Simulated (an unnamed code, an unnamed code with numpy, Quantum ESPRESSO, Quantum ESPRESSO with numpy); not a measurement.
**CdPbS2 (invented, CuAu-ordered zincblende type): band edges in two programs**

How far can the band-edge numbers of CdPbS2 (invented, CuAu-ordered zincblende type) be trusted? Compute them twice, with different programs.

Method: DFT PBEsol, scalar-relativistic, plane waves, GBRV ultrasoft pseudopotentials, in the first sound run; inputs show where later runs differ, in Quantum ESPRESSO 7.5 and the unnamed code.

This is a report of a sequence of runs, with most program output left out.

### 1. Set-up

It takes space group P-4m2 (No. 115, tetragonal). The conventional cell has a = 4.309 Å, b = 4.309 Å, c = 6.315 Å, α = 90.00°, β = 90.00°, γ = 90.00°. Nearest to Cd lie 4 S at 2.54 Å. Nearest to Pb lie 4 S at 2.81 Å. Nearest to S lie 2 Cd at 2.54 Å and 2 Pb at 2.81 Å. Farther neighbours and most contacts between anions are not listed.

### 2. Ground state, Quantum ESPRESSO

The self-consistent density of the unstrained cell, on which its band runs build.

Input file scf.in:

```
&control
   calculation = 'scf'
   prefix = 'x'
   outdir = './tmp'
   pseudo_dir = './pseudo'
   tprnfor = .true.
   tstress = .true.
/
&system
   ibrav = 0
   nat = 4
   ntyp = 3
   ecutwfc = 40.0
   ecutrho = 240.0
   occupations = 'smearing'
   smearing = 'mv'
   degauss = 0.02
/
&electrons
   conv_thr = 1.0d-12
   mixing_beta = 0.7
   electron_maxstep = 100
/
ATOMIC_SPECIES
 Cd    112.4140  Cd.upf
 Pb    207.2000  Pb.upf
 S      32.0600  S.upf
CELL_PARAMETERS angstrom
     4.309475268    0.000000000    0.000000000
     0.000000000    4.309475268    0.000000000
     0.000000000    0.000000000    6.314595757
ATOMIC_POSITIONS crystal
 Cd     0.000000000   0.000000000   0.000000000
 Pb     0.500000000   0.500000000   0.500000000
 S      0.000000000   0.500000000   0.214411808
 S      0.500000000   0.000000000   0.785588192
K_POINTS automatic
 10 10 6 0 0 0
```

Started as:

```bash
> OMP_NUM_THREADS=1 mpirun -n 4 pw.x -nk 4 -in scf.in > scf.out
```

This step gave:

| Quantity | Value |
| --- | --- |
| free energy | -4442.4829 eV |
| energy per atom | -1110.6207 eV |
| volume per atom | 29.32 Å³ |
| pressure | 0.167 GPa |
| gap on the ground-state mesh | 1.034 eV |

At this level the gap is 1.03 eV on the k-mesh of the self-consistent run, which can miss the band edges.

### 3. Bands over the whole zone, Quantum ESPRESSO

A mesh of 14×14×10 points at fixed density shows where the extrema lie and feeds the interpolation.

nscf.in, as its differences from scf.in of step 2:

```diff
@@ -1,3 +1,4 @@
 &control
-   calculation = 'scf'
+  verbosity = 'high'
+   calculation = 'nscf'
    prefix = 'x'
@@ -5,6 +6,5 @@
    pseudo_dir = './pseudo'
-   tprnfor = .true.
-   tstress = .true.
 /
 &system
+  nbnd = 29
    ibrav = 0
@@ -19,2 +19,4 @@
 &electrons
+  diago_full_acc = .true.
+  diago_thr_init = 1.0d-9
    conv_thr = 1.0d-12
@@ -37,2 +39,2 @@
 K_POINTS automatic
- 10 10 6 0 0 0
+ 14 14 10 0 0 0
```

Started as:

```bash
> OMP_NUM_THREADS=1 mpirun -n 4 pw.x -nk 4 -in nscf.in > nscf.out
```

This step gave:

- gap on the band mesh: 1.034 eV

### 4. Effective masses, Quantum ESPRESSO

The curvature is taken from levels at small steps around each extremum, in 13 directions and at two step lengths.

bands.in, as its differences from nscf.in of step 3:

```diff
@@ -2,3 +2,3 @@
   verbosity = 'high'
-   calculation = 'nscf'
+   calculation = 'bands'
    prefix = 'x'
@@ -38,3 +38,12 @@
  S      0.500000000   0.000000000   0.785588192
-K_POINTS automatic
- 14 14 10 0 0 0
+K_POINTS crystal
+ 265
+   0.000000000 -0.500000000 -0.500000000 1
+   0.027434972 -0.500000000 -0.500000000 1
+   0.000000000 -0.472565028 -0.500000000 1
+   0.000000000 -0.500000000 -0.459800035 1
+   0.019399454 -0.480600546 -0.500000000 1
+   0.019399454 -0.519399454 -0.500000000 1
+   0.019399454 -0.500000000 -0.471574332 1
+   0.019399454 -0.500000000 -0.528425668 1
+      [... 257 more points cut here ...]
```

Started as:

```bash
> OMP_NUM_THREADS=1 mpirun -n 4 pw.x -nk 4 -in bands.in > bands.out
```

This step gave:

```yaml
gap: 1.034 eV
least_direct_gap_at_the_extrema: 1.294 eV
```

Principal masses from central differences at 0.008 and 0.03 1/Å; none where several bands meet, where no mass tensor could be fitted or where the gap at the point is too small for a parabola; 0.04 and 0.08 1/Å away from Γ, extrapolated to zero step, since the plane-wave count jumps with k. Band extrema:

| band | point | k1 | k2 | k3 | valleys in the zone | degeneracy | E - E_VBM (eV) | direct gap there (eV) | m1 (m_e) | m2 (m_e) | m3 (m_e) | DOS mass of one valley (m_e) | conductivity mass (m_e) | non-parabolicity (1/eV) |
| --- | --- | --- | --- | --- | --- | --- | --- | --- | --- | --- | --- | --- | --- | --- |
| conduction | R | 0 | -0.5 | 0.5 | 2 | 1 | 1.034 | 2.724 | 0.276 | 0.291 | 0.636 | 0.371 | 0.348 | - |
| conduction | Z | 0 | 0 | 0.5 | 1 | 1 | 1.138 | 1.294 | 0.359 | 0.359 | 0.404 | 0.373 | 0.373 | - |
| conduction | M | -0.5 | -0.5 | 0 | 1 | 2 | 1.16 | 1.869 | - | - | - | - | - | - |
| valence | A | -0.5 | -0.5 | 0.5 | 1 | 1 | 0 | 2.531 | 0.537 | 1.01 | 1.01 | 0.819 | 0.781 | - |
| valence | Z | 0 | 0 | 0.5 | 1 | 1 | -0.1556 | 1.294 | 0.277 | 45.6 | 45.6 | 8.32 | 0.821 | - |

Cartesian directions of the cell. Directional masses, by row:

```
      band  point  branch from the edge  offset from the edge (eV)  m along 100 (m_e)  m along 010 (m_e)  m along 001 (m_e)  m along 110 (m_e)  m along 101 (m_e)  m along 011 (m_e)  m along 111 (m_e)
conduction      R                     1                          0              0.276              0.637              0.291              0.385              0.283              0.399              0.347
conduction      Z                     1                          0              0.359              0.359              0.404              0.359               0.38               0.38              0.373
conduction      M                     1                          0              0.628              0.628              0.374               1.54              0.469              0.469              0.755
conduction      M                     2                          0              0.543              0.543              0.374              0.359              0.443              0.443              0.364
   valence      A                     1                          0               1.01               1.01              0.537               1.01              0.701              0.701              0.781
   valence      Z                     1                          0               42.7               42.7              0.277               48.9               0.55               0.55              0.821
```

The refined gap is 1.034 eV, within a few meV of the value on the ground-state mesh. Spin–orbit coupling is left out, and with these heavy atoms it can move the edges and change the masses.

### 5. Transport from the interpolated bands, Quantum ESPRESSO

Boltzmann transport with one relaxation time: doping only moves the chemical potential, and τ drops out of the Seebeck and Hall coefficients.

This step: DFT PBEsol, scalar-relativistic, plane waves, GBRV ultrasoft pseudopotentials (Quantum ESPRESSO with numpy post-processing).

This step gave:

- hole density-of-states mass at 300 K: 0.853 m_e, all valleys
- electron density-of-states mass at 300 K: 0.612 m_e, all valleys; rough where light
- gap used: 1.034 eV

Mean of the diagonal. Seebeck coefficient against n-type doping:

```
n-type doping (cm^-3)  300 K (μV/K)  600 K (μV/K)  900 K (μV/K)
               1.0e17          -634          -766          -466
               1.0e18          -436          -568          -624
               3.0e18          -343          -474          -551
               1.0e19          -246          -374          -451
               3.0e19          -168          -286          -359
               1.0e20          -112          -202          -264
               3.0e20           -79          -140          -187
               1.0e21         -41.4           -80          -113
```

Mean of the diagonal. Seebeck coefficient against p-type doping:

| p-type doping (cm^-3) | 300 K (μV/K) | 600 K (μV/K) | 900 K (μV/K) |
| --- | --- | --- | --- |
| 1.0e17 | 674 | 834 | -179 |
| 1.0e18 | 476 | 640 | 596 |
| 3.0e18 | 382 | 546 | 634 |
| 1.0e19 | 282 | 444 | 549 |
| 3.0e19 | 197 | 355 | 457 |
| 1.0e20 | 125 | 270 | 360 |
| 3.0e20 | 106 | 212 | 278 |
| 1.0e21 | 100 | 159 | 196 |

The hot, lightly doped rows show conduction by both carriers. Its onset is set by the gap, which a semilocal level does not get right.

Settings: bands on 14×14×10 points, 1391 star functions (5 a point), sums on 81×81×55; no shift of the gap.

### 6. Bands over the whole zone, the unnamed code

This step: DFT PBEsol, scalar-relativistic, plane waves, PAW; PAW set soft_1 (unnamed code).

Input file input.yaml:

```yaml
crystal:
  lattice:
    - [4.309475268, 0.0, 0.0]
    - [0.0, 4.309475268, 0.0]
    - [0.0, 0.0, 6.314595757]
  atoms:
    - { symbol: Cd, position: [0.0, 0.0, 0.0] }
    - { symbol: Pb, position: [0.5, 0.5, 0.5] }
    - { symbol: S, position: [0.0, 0.5, 0.213528707] }
    - { symbol: S, position: [0.5, 0.0, 0.786471293] }
kpoints:
  mp_grid: { grid: [6, 6, 4] }
  band_path:
    path:
      - [[0.0, 0.0, 0.0], [0.0, 0.5, 0.0], [0.5, 0.5, 0.0], [0.0, 0.0, 0.0], [0.0, 0.0, 0.5], [0.0, 0.5, 0.5], [0.5, 0.5, 0.5], [0.0, 0.0, 0.5]]
      - [[0.0, 0.5, 0.0], [0.0, 0.5, 0.5]]
      - [[0.5, 0.5, 0.0], [0.5, 0.5, 0.5]]
    npoints: 8
hamiltonian:
  xc: pbesol
  pseudopotentials: { kind: paw, paw: { folder: soft_1 }, xc_functional: pbe }
scf:
  occupations: { method: gaussian, width: 0.01 }
  n_extra_bands: 10
output:
  eigenvalues: true
  boltztrap: { nscf_kmesh: [14, 14, 10] }
checkpoint:
  read: start.run
  write: ck
  compress: false
  write_wavefunctions: false
  write_every: 100000
```

Started as:

```bash
> dft run input.yaml --threads 4 --pin off --max-ram 9216MiB --backend cpu --events-out ev --progress --plain --runs-dir out
```

It took 25 s on 4 threads; peak memory 0.7 GiB.

This step gave:

- free energy: -21712.7533 eV
- energy per atom: -5428.1883 eV
- volume per atom: 29.32 Å³/atom
- gap on the ground-state mesh: 1.046 eV
- direct gap on the ground-state mesh: 1.301 eV

Electronic bands along the path, in eV, zero at the Fermi level of the run; v1 is the highest filled band, c1 the lowest empty one:

```csv
point,v4,v3,v2,v1,c1,c2,c3,c4
Γ,-2.87,-2.06,-1.75,-1.75,1.11,1.46,2.69,2.69
halfway,-3.06,-2.58,-1.91,-1.15,1.63,1.74,2.91,3.03
X,-3.50,-2.50,-2.33,-0.81,2.05,2.41,2.51,3.17
halfway,-3.47,-3.24,-3.04,-0.83,1.32,1.51,3.20,3.80
M,-3.55,-3.55,-3.13,-1.25,0.63,0.63,2.80,5.07
halfway,-3.78,-2.80,-2.65,-0.79,1.18,2.27,3.21,3.38
Γ,-2.87,-2.06,-1.75,-1.75,1.11,1.46,2.69,2.69
halfway,-3.18,-2.03,-2.03,-1.29,0.95,1.73,2.97,2.97
Z,-2.86,-2.45,-2.45,-0.68,0.62,2.34,2.44,3.29
halfway,-2.80,-2.69,-2.37,-1.10,1.09,2.29,3.11,3.25
R,-2.48,-2.36,-2.32,-2.21,0.52,2.90,3.19,3.34
halfway,-3.51,-3.14,-2.68,-1.01,1.50,2.14,3.56,4.27
A,-3.84,-3.84,-3.40,-0.52,2.00,2.00,3.96,4.25
halfway,-3.59,-2.70,-2.43,-0.96,1.58,2.49,2.84,3.96
Z,-2.86,-2.45,-2.45,-0.68,0.62,2.34,2.44,3.29
jump to X,-3.50,-2.50,-2.33,-0.81,2.05,2.41,2.51,3.17
halfway,-2.92,-2.49,-2.33,-1.36,1.16,2.85,3.01,3.03
R,-2.48,-2.36,-2.32,-2.21,0.52,2.90,3.19,3.34
jump to M,-3.55,-3.55,-3.13,-1.25,0.63,0.63,2.80,5.07
halfway,-3.70,-3.70,-3.27,-0.88,1.20,1.20,3.26,4.77
A,-3.84,-3.84,-3.40,-0.52,2.00,2.00,3.96,4.25
```

The path shows an indirect gap of 1.05 eV (valence top at A, conduction bottom at R). The least direct gap is 1.30 eV.

### 7. Effective masses, the unnamed code

input.yaml, the sections that differ from step 6:

```yaml
kpoints:
  mp_grid: { grid: [6, 6, 4] }
output:
  eigenvalues: true
  eigenstates:
    kpoints:
      - [0.0, -0.5, -0.5]
      - [0.005486994, -0.5, -0.5]
      - [0.0, -0.494513006, -0.5]
      - [0.0, -0.5, -0.491960007]
      - [0.003879891, -0.496120109, -0.5]
      - [0.003879891, -0.503879891, -0.5]
      - [0.003879891, -0.5, -0.494314866]
      - [0.003879891, -0.5, -0.505685134]
      [... 257 more points cut here ...]
# crystal, hamiltonian, scf, checkpoint: as in step 6
```

It took 27 s on 4 threads; peak memory 0.77 GiB; 1.8 min of CPU time.

This step gave:

| Item | Value |
| --- | --- |
| gap | 1.046 eV |
| least direct gap at the extrema | 1.301 eV |

Principal masses from central differences at 0.008 and 0.03 1/Å; none where several bands meet, where no mass tensor could be fitted or where the gap at the point is too small for a parabola. Band extrema:

| band | point | k1 | k2 | k3 | valleys in the zone | degeneracy | E - E_VBM (eV) | direct gap there (eV) | m1 (m_e) | m2 (m_e) | m3 (m_e) | DOS mass of one valley (m_e) | conductivity mass (m_e) | non-parabolicity (1/eV) |
| --- | --- | --- | --- | --- | --- | --- | --- | --- | --- | --- | --- | --- | --- | --- |
| conduction | R | 0 | -0.5 | -0.5 | 2 | 1 | 1.046 | 2.732 | 0.28 | 0.293 | 0.634 | 0.373 | 0.35 | - |
| conduction | Z | 0 | 0 | -0.5 | 1 | 1 | 1.148 | 1.301 | 0.357 | 0.357 | 0.399 | 0.37 | 0.37 | - |
| conduction | M | -0.5 | -0.5 | 0 | 1 | 2 | 1.157 | 1.882 | - | - | - | - | - | - |
| valence | A | -0.5 | -0.5 | -0.5 | 1 | 1 | 0 | 2.525 | 0.528 | 1.01 | 1.01 | 0.814 | 0.775 | - |
| valence | Z | 0 | 0 | -0.5 | 1 | 1 | -0.153 | 1.301 | 0.276 | 42.9 | 42.9 | 7.98 | 0.816 | - |

Cartesian directions of the cell. Directional masses, by row:

```csv
band,point,branch from the edge,offset from the edge (eV),m along 100 (m_e),m along 010 (m_e),m along 001 (m_e),m along 110 (m_e),m along 101 (m_e),m along 011 (m_e),m along 111 (m_e)
conduction,R,1,0,0.28,0.636,0.293,0.388,0.286,0.401,0.35
conduction,Z,1,0,0.356,0.356,0.399,0.357,0.376,0.376,0.37
conduction,M,1,0,0.633,0.633,0.375,1.53,0.471,0.471,0.755
conduction,M,2,0,0.54,0.54,0.375,0.36,0.442,0.442,0.365
valence,A,1,0,1.01,1.01,0.527,1.01,0.694,0.694,0.775
valence,Z,1,0,29.5,29.5,0.275,49.3,0.548,0.548,0.821
```

The refined gap is 1.046 eV, within a few meV of the value on the ground-state mesh. Spin–orbit coupling is left out, and with these heavy atoms it can move the edges and change the masses.

### 8. Transport from the interpolated bands, the unnamed code

This step: DFT PBEsol, scalar-relativistic, plane waves, PAW; PAW set soft_1 (unnamed code with numpy post-processing).

This step gave:

| Property | Result |
| --- | --- |
| hole density-of-states mass at 300 K | 0.848 m_e, all valleys |
| electron density-of-states mass at 300 K | 0.618 m_e, all valleys; rough where light |
| gap used | 1.046 eV |

Mean of the diagonal. Seebeck coefficient against n-type doping:

```
n-type doping (cm^-3)  300 K (μV/K)  600 K (μV/K)  900 K (μV/K)
               1.0e17          -638          -773          -473
               1.0e18          -440          -575          -630
               3.0e18          -347          -481          -556
               1.0e19          -250          -380          -455
               3.0e19          -173          -292          -363
               1.0e20          -117          -207          -268
               3.0e20         -80.9          -142          -189
               1.0e21         -41.5         -80.3          -114
```

Mean of the diagonal. Seebeck coefficient against p-type doping:

```
p-type doping (cm^-3)  300 K (μV/K)  600 K (μV/K)  900 K (μV/K)
               1.0e17           673           834          -164
               1.0e18           475           639           610
               3.0e18           382           545           636
               1.0e19           281           444           548
               3.0e19           196           355           457
               1.0e20           125           270           359
               3.0e20           106           211           277
               1.0e21          99.2           158           196
```

The hot, lightly doped rows show conduction by both carriers. Its onset is set by the gap, which a semilocal level does not get right.

Settings: bands on 14×14×10 points, 1391 star functions (5 a point), sums on 81×81×55; no shift of the gap.

The thermal density-of-states mass of electrons, 0.62 mₑ, agrees with 0.59 mₑ from the curvature and the valley count.

### 9. Deformation potentials, the unnamed code

Levels of different cells share no zero. Differences between bands need none; single edges are taken against the potential at the nuclei and a deep semicore band.

Numbers from this step:

* modulus for uniform scaling (Voigt): 49.3 GPa
* conduction volume potential: -2.406 eV, from the deepest semicore band
* valence volume potential: -2.975 eV, from the deepest semicore band
* longitudinal constants: 62, 62, 61.8 GPa, along x, y and z of the run's Cartesian frame, ions relaxed
* effective acoustic potentials: 4.21, 4.59 eV, electrons and holes, as the scattering model takes them: the volume part, with a shear part where a uniaxial potential or b and d were obtained; below cubic symmetry the r.m.s. over the strain directions that were run, each counted once
* bulk modulus: 48.6 GPa
* volume deformation potential of the gap: 0.569 eV, dE_gap/dlnV
* pressure coefficient of the gap: -10.7 meV/GPa

[end of part 1 of 2]

[Launcher and loader lines and one remark on files are left out of these logs.]

[Logs are printed without paths, hosts, clocks, repeated set-up lines and the standing remarks that a program may print on its own settings, such as how far it seeks lower states.]

[Hosts, paths, dates, database ids (printed as entryN), source tags and the programs' standing remarks are cut or masked in the printed files.]
